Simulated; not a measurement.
# ZnGaAsSe (zincblende [110] superlattice) (Pmn2_1): the gap up the ladder of methods

Aim: the gap of ZnGaAsSe (zincblende [110] superlattice) (Pmn2_1) at several levels of theory on one structure, with the time that each takes.

Method: density functionals, hybrids and G0W0, plane waves, PAW.

The structure was built from a prototype and need not be the compound's stable phase.

**1. Set-up**

Symmetry: Pmn2_1, No. 31, orthorhombic system. Conventional cell: a = 3.947 Å, b = 7.913 Å, c = 5.587 Å, α = 90.00°, β = 90.00°, γ = 90.00°. Zn has 1 As at 2.39 Å and 3 Se at 2.43 Å nearest. Nearest to Se lie 3 Zn at 2.43 Å and 1 Ga at 2.46 Å. Nearest to Ga lie 3 As at 2.41 Å and 1 Se at 2.46 Å. As has 1 Zn at 2.39 Å and 3 Ga at 2.41 Å nearest. It derives from ZnSe. Farther neighbours and most contacts between anions are not listed.

As a file:

```cif
data_structure
_symmetry_space_group_name_H-M 'Pmn2_1'
_symmetry_Int_Tables_number 31
_cell_length_a 3.9475
_cell_length_b 7.9127
_cell_length_c 5.5869
_cell_angle_alpha 90.000
_cell_angle_beta 90.000
_cell_angle_gamma 90.000
_cell_volume 174.51
loop_
_atom_site_label
_atom_site_type_symbol
_atom_site_symmetry_multiplicity
_atom_site_Wyckoff_symbol
_atom_site_fract_x
_atom_site_fract_y
_atom_site_fract_z
_atom_site_occupancy
Zn1 Zn 2 a 0.00000 0.63071 0.00237 1
Se1 Se 2 a 0.50000 0.62340 0.25716 1
Ga1 Ga 2 a 0.00000 0.11642 0.99706 1
As1 As 2 a 0.50000 0.12950 0.24341 1
```

The structure was relaxed with LDA. The runs that relaxed it are not among those shown.

The logs state that the PAW files were generated under PBE.

**2. LDA on the 6×4×4 mesh**

Levels along a band path and on the mesh show where this functional puts the band edges.

This step: DFT, LDA, plane waves, PAW; PAW set soft_1.

input.yaml reads:

```yaml
crystal:
  lattice:
    - [3.9474902952, 0.0, 0.0]
    - [0.0, 5.5868517694, -4.51859e-05]
    - [0.0, -6.39026e-05, 7.9126619989]
  atoms:
    - { symbol: Zn, position: [0.0, 0.0023672266, 0.1195904143] }
    - { symbol: Se, position: [0.5, 0.2571568291, 0.1268947761] }
    - { symbol: Zn, position: [0.5, 0.502451276, 0.3810019421] }
    - { symbol: Se, position: [0.0, 0.7571750572, 0.3737341207] }
    - { symbol: Ga, position: [0.0, -0.0029357275, 0.6338802184] }
    - { symbol: As, position: [0.5, 0.243410186, 0.6207921976] }
    - { symbol: Ga, position: [0.5, 0.497005228, 0.8667685956] }
    - { symbol: As, position: [0.0, 0.7433699246, 0.87979328] }
kpoints:
  mp_grid: { grid: [6, 4, 4] }
  band_path:
    path:
      - [0.0, 0.0, 0.0]
      - [-0.5, 0.0, 0.0]
      - [-0.5, 0.0, 0.5]
      - [0.0, 0.0, 0.5]
      - [0.0, 0.0, 0.0]
      - [0.0, -0.5, 0.5]
      - [-0.5, -0.5, 0.5]
      - [-0.5, 0.0, 0.0]
      - [-0.5, -0.5, 0.0]
      - [0.0, -0.5, 0.0]
      - [0.0, 0.0, 0.0]
    npoints: 10
hamiltonian:
  xc: lda
  pseudopotentials: { kind: paw, paw: { folder: soft_1 }, xc_functional: pbe }
scf:
  occupations: { method: fermi_dirac, width: 0.02 }
  n_extra_bands: 6
output:
  eigenvalues: true
  write_density: true
  write_potential: true
  elf: true
  volumetric_format: npy
```

The run is started by

```bash
dft run input.yaml --threads 4 --pin off --max-ram 17510MiB --backend cpu --events-out ev --progress --plain --runs-dir out
```

Numbers of over 12 decimals in the logs are rounded to 6 here.

The program printed:

```text
scf.n_extra_bands = 6 over 56 filled bands (N_el = 112.0): the run solves 62 bands
Engine: dft, aarch64-unknown-linux-gnu
Pseudopotentials: kind: paw
Pseudopotential: Zn, paw, valence charge 12, recommended cutoff 420 eV (normal), soft_1/Zn.paw
Pseudopotential: Se, paw, valence charge 16, recommended cutoff 420 eV (normal), soft_1/Se.paw
Pseudopotential: Ga, paw, valence charge 13, recommended cutoff 420 eV (normal), soft_1/Ga.paw
Pseudopotential: As, paw, valence charge 15, recommended cutoff 420 eV (normal), soft_1/As.paw
Functional definition: SPW92
  exchange = slater_x
  correlation = pw_c
Crystal: 8 atoms, lattice volume = 174.506 Å³
Basis set: ecut = 420 eV, 3409 PW (Γ)
Bands: 62, of which v1, the nominal top of the filled ones, is band 56 counted from 1 (55 counted from 0)
Symmetry: 2 space group operations
Space group: Pm (ITA 6), of the structure as read, at distance tolerance 5.6e-5 Å
k-points: 40 of 96 (time reversal used)
Non-local potential: Zn, projectors of the file, l = 0: 2, l = 1: 2, l = 2: 3, l = 3: 1
Non-local potential: Se, projectors of the file, l = 0: 2, l = 1: 2, l = 2: 3, l = 3: 1
Non-local potential: Ga, projectors of the file, l = 0: 2, l = 1: 2, l = 2: 3, l = 3: 1
Non-local potential: As, projectors of the file, l = 0: 2, l = 1: 2, l = 2: 3, l = 3: 1
PAW form: soft (Blöchl's): semilocal exchange-correlation on the pseudo side does not see the compensation charge
PAW frozen core: Zn, regenerated for the run's functional, and the local potential with it (the file was generated under x = pbe(κ = 0.804, μ = 0.219515), c = pbe(β = 0.066725))
PAW frozen core: Se, regenerated for the run's functional, and the local potential with it (the file was generated under x = pbe(κ = 0.804, μ = 0.219515), c = pbe(β = 0.066725))
PAW frozen core: Ga, regenerated for the run's functional, and the local potential with it (the file was generated under x = pbe(κ = 0.804, μ = 0.219515), c = pbe(β = 0.066725))
PAW frozen core: As, regenerated for the run's functional, and the local potential with it (the file was generated under x = pbe(κ = 0.804, μ = 0.219515), c = pbe(β = 0.066725))
PAW one-centre angular grid: Zn, 590 points (default); XC on 64 Gauss nodes
PAW one-centre angular grid: Se, 590 points (default); XC on 64 Gauss nodes
PAW one-centre angular grid: Ga, 590 points (default); XC on 64 Gauss nodes
PAW one-centre angular grid: As, 590 points (default); XC on 64 Gauss nodes
Initial density: superposition of atomic densities (chi_scale 0.1, normalization cell, long waves kept (reshape's long-wave potential 0.28 eV rms))
Initial wavefunctions: pseudopotential atomic-orbital guess
Functional: x = slater, c = lda
SCF iter   1: F=—  HF=-34226.879380 eV  |F-HF|=—  |Δ(HF+E_count)|=         —  Δρ=5.37e-2  dr2=1.01e1  ethr=3.10e-3  ⟨swp⟩=6.1  Hψ=9878  notcnv=0
preconditioner: auto → Resta (q_TF=auto, 2.534 Å⁻¹)  ε∞=4.8  [insulator: Δε(μ)=0.246 eV  Ē_g=12.161 eV  σ=0.020 eV  W_gap=1.00  n_scr=52 (ndim 8)  ℏωp=23.9 eV  f_vac=0.013  D(μ)=0.01/eV (n_scr^D=0)  ε∞_Penn≈4.8]
SCF iter   2: F=—  HF=-34224.710044 eV  |F-HF|=—  |Δ(HF+E_count)|=    2.17e0  Δρ=2.30e-2  dr2=1.50e0  ethr=3.10e-3  ⟨swp⟩=3.0  Hψ=4199  notcnv=0  defer=67
SCF iter   3: F=—  HF=-34224.249823 eV  |F-HF|=—  |Δ(HF+E_count)|=   4.60e-1  Δρ=1.25e-2  dr2=2.38e-1  ethr=1.33e-3  ⟨swp⟩=3.2  Hψ=5451  notcnv=0  defer=69
SCF iter   4: F=—  HF=-34224.161920 eV  |F-HF|=—  |Δ(HF+E_count)|=   8.79e-2  Δρ=5.25e-3  dr2=4.06e-2  ethr=2.12e-4  ⟨swp⟩=3.1  Hψ=4215  notcnv=0  defer=69
SCF iter   5: F=—  HF=-34224.154820 eV  |F-HF|=—  |Δ(HF+E_count)|=   7.10e-3  Δρ=1.74e-3  dr2=6.02e-3  ethr=3.63e-5  ⟨swp⟩=2.9  Hψ=4116  notcnv=0  defer=71
SCF iter   6: F=—  HF=-34224.153434 eV  |F-HF|=—  |Δ(HF+E_count)|=   1.39e-3  Δρ=7.10e-4  dr2=8.48e-4  ethr=5.37e-6  ⟨swp⟩=2.0  Hψ=4779  notcnv=0  defer=71
SCF iter   7: F=—  HF=-34224.153472 eV  |F-HF|=—  |Δ(HF+E_count)|=   3.78e-5  Δρ=3.87e-4  dr2=2.03e-4  ethr=7.57e-7  ⟨swp⟩=2.0  Hψ=3849  notcnv=0  defer=71
SCF iter   8: F=—  HF=-34224.153436 eV  |F-HF|=—  |Δ(HF+E_count)|=   3.63e-5  Δρ=1.31e-4  dr2=2.74e-5  ethr=1.81e-7  ⟨swp⟩=2.0  Hψ=3849  notcnv=0  defer=71
SCF iter   9: F=—  HF=-34224.153442 eV  |F-HF|=—  |Δ(HF+E_count)|=   6.02e-6  Δρ=2.67e-5  dr2=1.37e-6  ethr=2.45e-8  ⟨swp⟩=2.0  Hψ=4208  notcnv=0  defer=71
SCF iter  10: F=—  HF=-34224.153442 eV  |F-HF|=—  |Δ(HF+E_count)|=   2.55e-7  Δρ=1.49e-5  dr2=2.28e-7  ethr=1.22e-9  ⟨swp⟩=2.0  Hψ=4249  notcnv=0  defer=71
SCF iter  11: F=-34224.153442 eV  HF=-34224.153442 eV  |F-HF|=3.91e-8  |Δ(HF+E_count)|=   4.42e-8  Δρ=6.86e-6  dr2=5.84e-8  ethr=8.93e-11  ⟨swp⟩=11.1  Hψ=10049  notcnv=0
SCF 1 converged in 11 iterations: F = -34224.153442 eV  dr2 = 5.84e-8
[...]
NSCF: frozen V_eff on 101 k-points
SCF converged after 11 iterations
Free energy (F): -34224.153442 eV
Harris-Foulkes:  -34224.153442 eV  (|F-HF|=3.91e-8)
Internal energy: -34224.153442 eV  (E = F + TS)
E sigma→0 (E₀):  -34224.153442 eV
Fermi energy:    7.952281 eV
--- Per-component energies (eV) ---
  E_band       = -1416.904846
  E_kinetic    = 943.955752
  E_local      = -16798.233492  (includes V_loc(G=0)·N_el)
  E_nonlocal   = -19.590199
  E_hartree    = 8647.005774
  E_xc         = -593.999777
  E_vxc        = -548.336085  (∫ρ·V_xc dr)
  E_paw        = -15436.896931  (= ΣΔE_a)
  E_vpaw       = -2288.711124  (= ΣTr[D̂ρ^β])
  E_aug_tail   = -0.001632  (compensation charges beyond the density's cutoff)
  E_ewald      = -10981.549364
  E_core_change = 15.156428  (= ΣΔE_core)
  E_smearing   = -0.000000  (= −TS)
  E_closure    = 0.000000  (closes the sum)
  Σ components = -34224.153442   (vs F -34224.153442, Δ=0.00e0)
--- Band table (eV; the first three rows and the last of 40) ---
  k-point 0: bands = [... 52 lower, 6.3399, 7.4253, 7.4396, 7.5514, 8.3428, 9.3641, 9.7294, 10.7707, ... 2 higher]
  k-point 1: bands = [... 52 lower, 6.2072, 6.7078, 7.0973, 7.5277, 9.3345, 9.5787, 10.4421, 10.5888, ... 2 higher]
  k-point 2: bands = [... 52 lower, 5.9945, 6.4425, 6.9004, 7.4950, 9.7093, 9.9622, 10.3892, 10.4712, ... 2 higher]
  k-point 39: bands = [... 52 lower, 5.4308, 5.4309, 5.8457, 5.8461, 10.7403, 10.7405, 11.4071, 11.4071, ... 2 higher]
```

The job ended after 36 s (4 threads of Arm Neoverse V1, shared host; peak memory 1.1 GiB; 2.4 min of CPU time).

This step gave:

```yaml
filled_bands: 56
gap: 0.7914 eV
valence_top_at: Γ
conduction_bottom_at: Γ
least_direct_gap: 0.7914 eV
```

Over mesh and path the gap is 0.791 eV, direct, at k = Γ.

**3. LDA+SOC on the 6×4×4 mesh**

This run has two-component orbitals with spin-orbit coupling.

This step: DFT, LDA with spin-orbit coupling, plane waves, PAW; PAW set soft_1.

Edit input.yaml of step 2 so:

```diff
@@ -22,21 +22,17 @@
       - [0.0, 0.0, 0.5]
-      - [0.0, 0.0, 0.0]
       - [0.0, -0.5, 0.5]
       - [-0.5, -0.5, 0.5]
-      - [-0.5, 0.0, 0.0]
       - [-0.5, -0.5, 0.0]
       - [0.0, -0.5, 0.0]
-      - [0.0, 0.0, 0.0]
-    npoints: 10
+    npoints: 1
 hamiltonian:
   xc: lda
-  pseudopotentials: { kind: paw, paw: { folder: soft_1 }, xc_functional: pbe }
+  pseudopotentials: { kind: paw_fr, paw: { folder: soft_1 }, xc_functional: pbe }
 scf:
   occupations: { method: fermi_dirac, width: 0.02 }
-  n_extra_bands: 6
+  n_extra_bands: 12
+magnetization:
+  noncollinear: true
+  spin_orbit: true
 output:
   eigenvalues: true
-  write_density: true
-  write_potential: true
-  elf: true
-  volumetric_format: npy
```

The program printed:

```text
[...]
non-collinear run that drives no moment, with spin-orbit: no starting moment large enough to seed its density (crystal.atoms[].spin), no starting occupations that ask for one, no magnetisation constraint and no magnetic field, so the semilocal B_xc is pinned to zero
Crystal: 8 atoms, lattice volume = 174.506 Å³
Basis set: ecut = 420 eV, 3409 PW (Γ)
Bands: 124, of which v1, the nominal top of the filled ones, is band 112 counted from 1 (111 counted from 0)
Symmetry: 2 space group operations + 2 with time reversal
[...]
k-points: 40 of 96 (time reversal used)
Projection manifold: j_resolved (fully-relativistic pseudo-atomic orbitals)
[...]
SCF iter   1: F=—  HF=-34227.694283 eV  |F-HF|=—  |Δ(HF+E_count)|=         —  Δρ=5.39e-2  dr2=1.01e1  dr2_m=0.00e0 (ungated)  ethr=3.10e-3  |M|=0.00e0 ∫|m|=0.00e0 μB  |m|>n=0.0e0 m-floor=0.0e0 τ_xc=0.0e0  β_m=0.30  ⟨swp⟩=7.5  Hψ=25342  notcnv=0
[...]
site 3: m = (+0.0000, +0.0000, +0.0000) μB, |m| = 0.0000 μB  (R = 1.00 Å)
  site 4: m = (+0.0000, +0.0000, +0.0000) μB, |m| = 0.0000 μB  (R = 0.99 Å)
  site 5: m = (+0.0000, +0.0000, +0.0000) μB, |m| = 0.0000 μB  (R = 0.98 Å)
  site 6: m = (+0.0000, +0.0000, +0.0000) μB, |m| = 0.0000 μB  (R = 0.99 Å)
  site 7: m = (+0.0000, +0.0000, +0.0000) μB, |m| = 0.0000 μB  (R = 0.98 Å)
Free energy (F): -34224.961325 eV
[...]
Internal energy: -34224.961325 eV  (E = F + TS)
E sigma→0 (E₀):  -34224.961325 eV
Fermi energy:    7.989381 eV
[...]
--- Band table (eV; the first three rows and the last of 40) ---
  k-point 0: bands = [... 108 lower, 7.5534, 7.5534, 7.6330, 7.6330, 8.3447, 8.3447, 9.3640, 9.3640, ... 8 higher]
  k-point 1: bands = [... 108 lower, 7.0584, 7.1065, 7.5511, 7.5531, 9.3258, 9.3510, 9.5750, 9.5818, ... 8 higher]
  k-point 2: bands = [... 108 lower, 6.9101, 6.9101, 7.5009, 7.5009, 9.7085, 9.7085, 9.9614, 9.9614, ... 8 higher]
  k-point 39: bands = [... 108 lower, 5.8466, 5.8466, 5.8496, 5.8496, 10.7251, 10.7251, 10.7475, 10.7475, ... 8 higher]
[key lines of the parts left out:]
SCF converged after 11 iterations
Magnetization: |M| = 0.0000 μB,  M = (+0.0000, +0.0000, +0.0000) μB
```

The job ended after 2.4 min (4 threads; peak memory 2.8 GiB; 9.5 min of CPU time).

This step gave:

* gap: 0.7118 eV
* valence top at: Γ
* conduction bottom at: Γ
* least direct gap: 0.7118 eV

Over mesh and listed points the gap is 0.712 eV, direct, at k = Γ. LDA+SOC against LDA: 0.712 − 0.791 = −0.079 eV, with the same mesh, set of files (read in its fully relativistic form for the spin-orbit run) and cutoff, and both edges at the same k points. The spin-orbit run sees mesh and listed points alone, so its gap is an upper bound: the coupling can move an edge off these points, the more so as this crystal has no centre of inversion, and the change over the zone, its sign included where it is small, is not known.

**4. HSE06 on the 4×4×2 mesh**

HSE06 mixes in a quarter of exact exchange at short range.

This step: DFT, HSE06, plane waves, PAW; PAW set soft_1.

Edit input.yaml of step 3 so:

```diff
@@ -15,3 +15,3 @@
 kpoints:
-  mp_grid: { grid: [6, 4, 4] }
+  mp_grid: { grid: [4, 4, 2] }
   band_path:
@@ -28,11 +28,12 @@
 hamiltonian:
-  xc: lda
-  pseudopotentials: { kind: paw_fr, paw: { folder: soft_1 }, xc_functional: pbe }
+  xc: hse06
+  pseudopotentials: { kind: paw, paw: { folder: soft_1 } }
 scf:
-  occupations: { method: fermi_dirac, width: 0.02 }
-  n_extra_bands: 12
-magnetization:
-  noncollinear: true
-  spin_orbit: true
+  occupations: { method: fixed }
+  n_extra_bands: 6
 output:
   eigenvalues: true
+  write_density: true
+  write_potential: true
+  elf: true
+  volumetric_format: npy
```

The program printed:

```text
[...]
davidson cushion auto → on  (no smearing: the cushion is to keep the highest requested band from converging to the state above it; pin scf.eigensolver.cushion to override)
Crystal: 8 atoms, lattice volume = 174.506 Å³
Basis set: ecut = 420 eV, 3409 PW (Γ)
Bands: 62, of which v1, the nominal top of the filled ones, is band 56 counted from 1 (55 counted from 0)
Symmetry: 2 space group operations
[...]
k-points: 18 of 32 (time reversal used)
[...]
Fermi energy:    7.392646 eV
[...]
--- Band table (eV; the first three rows and the last of 18) ---
  k-point 0: bands = [... 52 lower, 6.0744, 7.2466, 7.2484, 7.3926, 9.4197, 10.0232, 10.4738, 11.6633, ... 2 higher]
  k-point 1: bands = [... 52 lower, 5.6845, 6.2906, 6.6104, 7.3547, 10.4213, 10.8681, 11.2464, 11.4886, ... 2 higher]
  k-point 2: bands = [... 52 lower, 5.7993, 6.1247, 6.7492, 6.8728, 10.0813, 10.6874, 10.8981, 11.1471, ... 2 higher]
  k-point 17: bands = [... 52 lower, 5.0815, 5.0816, 5.5955, 5.5960, 11.6027, 11.6029, 12.3976, 12.3976, ... 2 higher]
[key lines of the parts left out:]
Free energy (F): -34865.141907 eV
```

Wall time 2.9 min (4 threads); peak memory 4.3 GiB; 11 min of CPU time.

This step gave:

```
gap                     : 2.027 eV
valence top at          : Γ
conduction bottom at    : Γ
least direct gap        : 2.027 eV
exact-exchange fraction : 0.25
```

Over mesh and listed points the gap is 2.027 eV, direct, at k = Γ. HSE06 against LDA: 2.027 − 0.791 = +1.236 eV. The runs also differ in mesh (6×4×4 and 4×4×2), so how much of this comes from the functional alone is not known.

[end of part 1 of 2]

[Paths, hosts, dates, memory and timing lines, banners, echoed tables and standing remarks are left out of the program output.]

[Logs are printed without paths, hosts, clocks, repeated set-up lines and the standing remarks that a program may print on its own settings, such as how far it seeks lower states.]

[Runs of the session that timed out or met a known fault of the program may be left out.]

[Cells called generated may have been cut or substituted from an entry of the Crystallography Open Database or the Materials Project.]

[Hosts, paths, dates, database ids (printed as entryN), source tags and the programs' standing remarks are cut or masked in the printed files.]

[Where an RPA ε∞ is given, it is that of the G0W0 mesh and is not shown converged in it. Names of k-points follow the symmetry that the program found, which can be lower than the space group named. Band edges on a path are those of the sampled points; other points can move an edge, and change direct to indirect where valleys lie close.]

[Hybrid gaps are those of their k-mesh and are not shown converged in it.]
